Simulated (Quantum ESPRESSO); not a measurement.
**InGa3P4 (ordered alloy, x = 0.75, cubic ordering, run in its primitive cell, cell built by hand): band edges, effective masses and transport**

Aim: where do the bands of InGa3P4 (ordered alloy, x = 0.75, cubic ordering, run in its primitive cell, cell built by hand) have their extrema, how heavy are electrons and holes, and what Seebeck coefficient follows?

Calculated with Quantum ESPRESSO 7.5; DFT PBEsol, scalar-relativistic, plane waves, GBRV ultrasoft pseudopotentials.

The structure was built from a prototype and need not be the compound's stable phase.

### Step 1. Starting point

Symmetry: P-43m, No. 215, cubic system. The conventional cell has a = 5.555 Å, b = 5.555 Å, c = 5.555 Å, α = 90.00°, β = 90.00°, γ = 90.00°. Ga has 4 P at 2.41 Å nearest. In has 4 P at 2.41 Å nearest. Nearest to P lie 3 Ga at 2.41 Å and 1 In at 2.41 Å. Farther neighbours are not listed.

### Step 2. A first look on a coarse mesh

A cheap first run: it tells metal from semiconductor and sets the mesh and the occupations of what follows.

File probe.in:

```
 &control
    calculation='scf',
    prefix='x',
    outdir='./tmp',
    pseudo_dir='./pseudo',
    tprnfor=.true.,
    tstress=.true.,
    verbosity='high',
 /
 &system
    ibrav=0,
    nat=8,
    ntyp=3,
    ecutwfc=45.0,
    ecutrho=270.0,
    occupations='smearing',
    smearing='gaussian',
    degauss=0.01,
 /
 &electrons
    conv_thr=1.0d-07,
    mixing_beta=0.7,
    electron_maxstep=100,
 /
ATOMIC_SPECIES
 Ga     69.7230  Ga.upf
 In    114.8180  In.upf
 P      30.9738  P.upf
CELL_PARAMETERS angstrom
     5.555500000    0.000000000    0.000000000
     0.000000000    5.555500000    0.000000000
     0.000000000    0.000000000    5.555500000
ATOMIC_POSITIONS crystal
 Ga     0.000000000   0.000000000   0.500000000
 Ga     0.000000000   0.500000000   0.000000000
 Ga     0.500000000   0.000000000   0.000000000
 In     0.500000000   0.500000000   0.500000000
 P      0.250000000   0.250000000   0.750000000
 P      0.250000000   0.750000000   0.250000000
 P      0.750000000   0.250000000   0.250000000
 P      0.750000000   0.750000000   0.750000000
K_POINTS automatic
 4 4 4 0 0 0
```

Started as:

```sh
$ OMP_NUM_THREADS=1 mpirun -n 4 pw.x -nk 4 -in probe.in > probe.out
```

Log:

```text
Program PWSCF v.7.5

     This program is part of the open-source Quantum ESPRESSO suite
     for quantum simulation of materials; please cite
         "P. Giannozzi et al., J. Phys.:Condens. Matter 21 395502 (2009);
         "P. Giannozzi et al., J. Phys.:Condens. Matter 29 465901 (2017);
         "P. Giannozzi et al., J. Chem. Phys. 152 154105 (2020);
     in publications or presentations arising from this work. More details at

     Message from routine setup:
     using ibrav=0 with symmetry is DISCOURAGED, use correct ibrav instead

     G-vector sticks info
     --------------------
     sticks:   dense  smooth     PW     G-vecs:    dense   smooth      PW
     Sum        2361    1581    457                86551    47257    7249

     Using Slab Decomposition

     bravais-lattice index     =            0
     lattice parameter (alat)  =      10.4984  a.u.
     unit-cell volume          =    1157.0871 (a.u.)^3
     number of atoms/cell      =            8
     number of atomic types    =            3
     number of electrons       =        90.00
     number of Kohn-Sham states=           54
     kinetic-energy cutoff     =      45.0000  Ry
     charge density cutoff     =     270.0000  Ry
     scf convergence threshold =      1.0E-07
     mixing beta               =       0.7000
     number of iterations used =            8  plain     mixing
     Exchange-correlation= SLA  PW   PSX  PSC
                           (   1   4  10   8   0   0   0)

     celldm(1)=  10.498373  celldm(2)=   0.000000  celldm(3)=   0.000000
     celldm(4)=   0.000000  celldm(5)=   0.000000  celldm(6)=   0.000000

     crystal axes: (cart. coord. in units of alat)
               a(1) = (   1.000000   0.000000   0.000000 )
               a(2) = (   0.000000   1.000000   0.000000 )
               a(3) = (   0.000000   0.000000   1.000000 )

     reciprocal axes: (cart. coord. in units 2 pi/alat)
               b(1) = (  1.000000  0.000000  0.000000 )
               b(2) = (  0.000000  1.000000  0.000000 )
               b(3) = (  0.000000  0.000000  1.000000 )

     PseudoPot. # 1 for Ga read from file:
     ./pseudo/Ga.upf
     Pseudo is Ultrasoft + core correction, Zval = 19.0
     Using radial grid of  871 points,  6 beta functions with:
                l(1) =   0
                l(2) =   0
                l(3) =   1
                l(4) =   1
                l(5) =   2
                l(6) =   2
     Q(r) pseudized with  8 coefficients,  rinner =    1.250   1.250   1.250
                                                       1.250   1.250

     PseudoPot. # 2 for In read from file:
     ./pseudo/In.upf
     Pseudo is Ultrasoft + core correction, Zval = 13.0
     Using radial grid of  889 points,  6 beta functions with:
                l(1) =   0
                l(2) =   0
                l(3) =   1
                l(4) =   1
                l(5) =   2
                l(6) =   2
     Q(r) pseudized with  6 coefficients,  rinner =    1.400   1.400   1.400
                                                       1.400   1.400

     PseudoPot. # 3 for P  read from file:
     ./pseudo/P.upf
     Pseudo is Ultrasoft + core correction, Zval =  5.0
     Using radial grid of  903 points,  6 beta functions with:
                l(1) =   0
                l(2) =   0
                l(3) =   1
                l(4) =   1
                l(5) =   2
                l(6) =   2
     Q(r) pseudized with  8 coefficients,  rinner =    1.300   1.300   1.300
                                                       1.300   1.300

     atomic species   valence    mass     pseudopotential
     Ga               19.00    69.72300     Ga( 1.00)
     In               13.00   114.81800     In( 1.00)
     P                 5.00    30.97380     P ( 1.00)

     24 Sym. Ops. (no inversion) found

                                    s                        frac. trans.

      isym =  1     identity

 cryst.   s( 1) = (     1          0          0      )
                  (     0          1          0      )
                  (     0          0          1      )

 cart.    s( 1) = (  1.0000000  0.0000000  0.0000000 )
                  (  0.0000000  1.0000000  0.0000000 )
                  (  0.0000000  0.0000000  1.0000000 )

      isym =  2     180 deg rotation - cart. axis [0,0,1]

 cryst.   s( 2) = (    -1          0          0      )
                  (     0         -1          0      )
                  (     0          0          1      )

 cart.    s( 2) = ( -1.0000000  0.0000000  0.0000000 )
                  (  0.0000000 -1.0000000  0.0000000 )
                  (  0.0000000  0.0000000  1.0000000 )

      isym =  3     180 deg rotation - cart. axis [0,1,0]

 cryst.   s( 3) = (    -1          0          0      )
                  (     0          1          0      )
                  (     0          0         -1      )

 cart.    s( 3) = ( -1.0000000  0.0000000  0.0000000 )
                  (  0.0000000  1.0000000  0.0000000 )
                  (  0.0000000  0.0000000 -1.0000000 )

      isym =  4     180 deg rotation - cart. axis [1,0,0]

 cryst.   s( 4) = (     1          0          0      )
                  (     0         -1          0      )
                  (     0          0         -1      )

 cart.    s( 4) = (  1.0000000  0.0000000  0.0000000 )
                  (  0.0000000 -1.0000000  0.0000000 )
                  (  0.0000000  0.0000000 -1.0000000 )

      isym =  5     120 deg rotation - cart. axis [-1,-1,-1]

 cryst.   s( 5) = (     0          0          1      )
[...]
cart.    s( 5) = (  0.0000000  1.0000000  0.0000000 )
[...]
isym =  6     120 deg rotation - cart. axis [-1,1,1]

 cryst.   s( 6) = (     0          0         -1      )
[...]
cart.    s( 6) = (  0.0000000 -1.0000000  0.0000000 )
[...]
isym =  7     120 deg rotation - cart. axis [1,1,-1]

 cryst.   s( 7) = (     0          0         -1      )
[...]
cart.    s( 7) = (  0.0000000  1.0000000  0.0000000 )
[...]
isym =  8     120 deg rotation - cart. axis [1,-1,1]

 cryst.   s( 8) = (     0          0          1      )
[...]
cart.    s( 8) = (  0.0000000 -1.0000000  0.0000000 )
[...]
isym =  9     120 deg rotation - cart. axis [1,1,1]

 cryst.   s( 9) = (     0          1          0      )
[...]
cart.    s( 9) = (  0.0000000  0.0000000  1.0000000 )
[...]
isym = 10     120 deg rotation - cart. axis [-1,1,-1]

[...]
0.0000   0.0000   0.0000   0.0000   0.0000   0.0000

          k = 0.0000 0.2500 0.2500 (  5914 PWs)   bands (ev):

[...]
10.3829  10.6861  10.9061  11.6015  11.7828  12.0797

     occupation numbers
[...]
0.0000   0.0000   0.0000   0.0000   0.0000   0.0000

          k = 0.0000 0.2500-0.5000 (  5900 PWs)   bands (ev):

[...]
10.9925  11.3157  11.3347  12.5089  12.6825  12.7391

     occupation numbers
[...]
0.0000   0.0000   0.0000   0.0000   0.0000   0.0000

          k = 0.0000-0.5000-0.5000 (  5912 PWs)   bands (ev):

[...]
10.8592  12.6694  12.6694  12.9071  12.9215  13.0524

     occupation numbers
[...]
0.0000   0.0000   0.0000   0.0000   0.0000   0.0000

          k = 0.2500 0.2500 0.2500 (  5881 PWs)   bands (ev):

[...]
10.0954  11.9817  11.9817  12.1314  12.1314  12.3833

     occupation numbers
[...]
0.0000   0.0000   0.0000   0.0000   0.0000   0.0000

          k = 0.2500 0.2500-0.5000 (  5904 PWs)   bands (ev):

[...]
11.0325  11.5411  11.5609  11.7411  11.8121  12.9116

     occupation numbers
[...]
0.0000   0.0000   0.0000   0.0000   0.0000   0.0000

          k = 0.2500-0.5000-0.5000 (  5940 PWs)   bands (ev):

[...]
10.4898  11.8921  11.8921  12.0560  12.1032  12.3990

     occupation numbers
[...]
0.0000   0.0000   0.0000   0.0000   0.0000   0.0000

          k =-0.5000-0.5000-0.5000 (  5904 PWs)   bands (ev):

[...]
-2.7618   0.9219   0.9219   0.9219   1.1634   6.2581   6.2581   6.2581
     6.3462   6.3462   6.4707   6.4707   6.4707   8.7502   8.7502   8.7502
     9.6022  11.9713  11.9713  11.9713  12.0912  12.0913

     occupation numbers
     1.0000   1.0000   1.0000   1.0000   1.0000   1.0000   1.0000   1.0000
     1.0000   1.0000   1.0000   1.0000   1.0000   1.0000   1.0000   1.0000
     1.0000   1.0000   1.0000   1.0000   1.0000   1.0000   1.0000   1.0000
     1.0000   1.0000   1.0000   1.0000   1.0000   1.0000   1.0000   1.0000
     1.0000   1.0000   1.0000   1.0000   1.0000   1.0000   1.0000   1.0000
     1.0000   1.0000   1.0000   1.0000   1.0000   0.0000   0.0000   0.0000
     0.0000   0.0000   0.0000   0.0000   0.0000   0.0000

     the Fermi energy is     8.1269 ev

!    total energy              =   -1440.25561351 Ry
     estimated scf accuracy    <          4.5E-10 Ry
     smearing contrib. (-TS)   =      -0.00000000 Ry
     internal energy E=F+TS    =   -1440.25561351 Ry

     The total energy is F=E-TS. E is the sum of the following terms:
     one-electron contribution =   -1267.88643748 Ry
     hartree contribution      =     670.55041171 Ry
     xc contribution           =    -204.99444750 Ry
     ewald contribution        =    -637.92514024 Ry

     convergence has been achieved in  14 iterations

     Forces acting on atoms (cartesian axes, Ry/au):

     atom    1 type  1   force =     0.00000000    0.00000000    0.00000000
     atom    2 type  1   force =     0.00000000    0.00000000    0.00000000
     atom    3 type  1   force =     0.00000000    0.00000000    0.00000000
     atom    4 type  2   force =     0.00000000    0.00000000    0.00000000
     atom    5 type  3   force =    -0.03505301   -0.03505301    0.03505301
     atom    6 type  3   force =    -0.03505301    0.03505301   -0.03505301
     atom    7 type  3   force =     0.03505301   -0.03505301   -0.03505301
     atom    8 type  3   force =     0.03505301    0.03505301    0.03505301
     The non-local contrib.  to forces
     atom    1 type  1   force =     0.00000000    0.00000000    0.00000000
     atom    2 type  1   force =     0.00000000    0.00000000    0.00000000
     atom    3 type  1   force =     0.00000000    0.00000000    0.00000000
     atom    4 type  2   force =     0.00000000    0.00000000    0.00000000
     atom    5 type  3   force =    -0.03012334   -0.03012334    0.03012334
     atom    6 type  3   force =    -0.03012334    0.03012334   -0.03012334
     atom    7 type  3   force =     0.03012334   -0.03012334   -0.03012334
     atom    8 type  3   force =     0.03012334    0.03012334    0.03012334
     The ionic contribution  to forces
[...]
The local contribution  to forces
[...]
The core correction contribution to forces
[...]
The Hubbard contrib.    to forces
[...]
The SCF correction term to forces
     atom    1 type  1   force =     0.00000000   -0.00000000   -0.00000000
     atom    2 type  1   force =     0.00000000   -0.00000000    0.00000000
     atom    3 type  1   force =     0.00000000   -0.00000000   -0.00000000
     atom    4 type  2   force =     0.00000000    0.00000000   -0.00000000
     atom    5 type  3   force =    -0.00000511   -0.00000511    0.00000511
     atom    6 type  3   force =    -0.00000511    0.00000511   -0.00000511
     atom    7 type  3   force =     0.00000511   -0.00000511   -0.00000511
     atom    8 type  3   force =     0.00000511    0.00000511    0.00000511

     Total force =     0.121427     Total SCF correction =     0.000018

     Computing stress (Cartesian axis) and pressure

          total   stress  (Ry/bohr**3)                   (kbar)     P=        0.68
   0.00000465   0.00000000   0.00000000            0.68        0.00        0.00
   0.00000000   0.00000465   0.00000000            0.00        0.68        0.00
   0.00000000   0.00000000   0.00000465            0.00        0.00        0.68

     kinetic stress (kbar)  10577.31      0.00      0.00
                                0.00  10577.31      0.00
                                0.00      0.00  10577.31

     local   stress (kbar)  -9703.16     -0.00     -0.00
                               -0.00  -9703.16     -0.00
                               -0.00     -0.00  -9703.16

     nonloc. stress (kbar)   4417.00      0.00      0.00
                                0.00   4417.00      0.00
                                0.00      0.00   4417.00

     hartree stress (kbar)  28416.58      0.00      0.00
                                0.00  28416.58      0.00
                                0.00      0.00  28416.58

     exc-cor stress (kbar)    206.80     -0.00     -0.00
                               -0.00    206.80     -0.00
                               -0.00     -0.00    206.80

     corecor stress (kbar)  -6879.86      0.00     -0.00
                                0.00  -6879.86     -0.00
                               -0.00     -0.00  -6879.86

     ewald   stress (kbar) -27033.99     -0.00     -0.00
                               -0.00 -27033.99     -0.00
                               -0.00     -0.00 -27033.99

     hubbard stress (kbar)      0.00      0.00      0.00
                                0.00      0.00      0.00
                                0.00      0.00      0.00

     DFT-D   stress (kbar)      0.00      0.00      0.00
[...]
XDM     stress (kbar)      0.00      0.00      0.00
[...]
dft-nl  stress (kbar)      0.00      0.00      0.00
                                0.00      0.00      0.00
                                0.00      0.00      0.00

     TS-vdW  stress (kbar)      0.00      0.00      0.00
                                0.00      0.00      0.00
                                0.00      0.00      0.00

     MDB     stress (kbar)      0.00      0.00      0.00
                                0.00      0.00      0.00
                                0.00      0.00      0.00

     3D-RISM stress (kbar)      0.00      0.00      0.00
                                0.00      0.00      0.00
                                0.00      0.00      0.00

     Writing all to output data dir ./tmp/x.save/ :
     XML data file, charge density, pseudopotentials, collected wavefunctions

   JOB DONE.
```

Wall time 43 s (4 MPI ranks of Intel Xeon Platinum 8488C (Sapphire Rapids), shared host); peak memory 0.2 GiB; 2.8 min of CPU time.

Numbers from this step:

- free energy: -19595.6759 eV
- energy per atom: -2449.4595 eV
- volume per atom: 21.43 Å³
- pressure: 0.068 GPa
- gap on the ground-state mesh: 1.246 eV

Force by atom:

```
atom  x (eV/Å)  y (eV/Å)  z (eV/Å)  size
 Ga1      0.00      0.00      0.00  0.00
 Ga2      0.00      0.00      0.00  0.00
 Ga3      0.00      0.00      0.00  0.00
 In4      0.00      0.00      0.00  0.00
  P5     -0.90     -0.90      0.90  1.56
  P6     -0.90      0.90     -0.90  1.56
  P7      0.90     -0.90     -0.90  1.56
  P8      0.90      0.90      0.90  1.56
```

The cell starts near rest (0.1 GPa), and the mesh shows a gap of 1.25 eV.

(Continued in part 2 of 7.)

[Launcher and loader lines and one remark on files are left out of these logs.]

[Logs are printed without paths, hosts, clocks, repeated set-up lines and the standing remarks that a program may print on its own settings, such as how far it seeks lower states.]

[Hosts, paths, dates, database ids (printed as entryN), source tags and the programs' standing remarks are cut or masked in the printed files.]
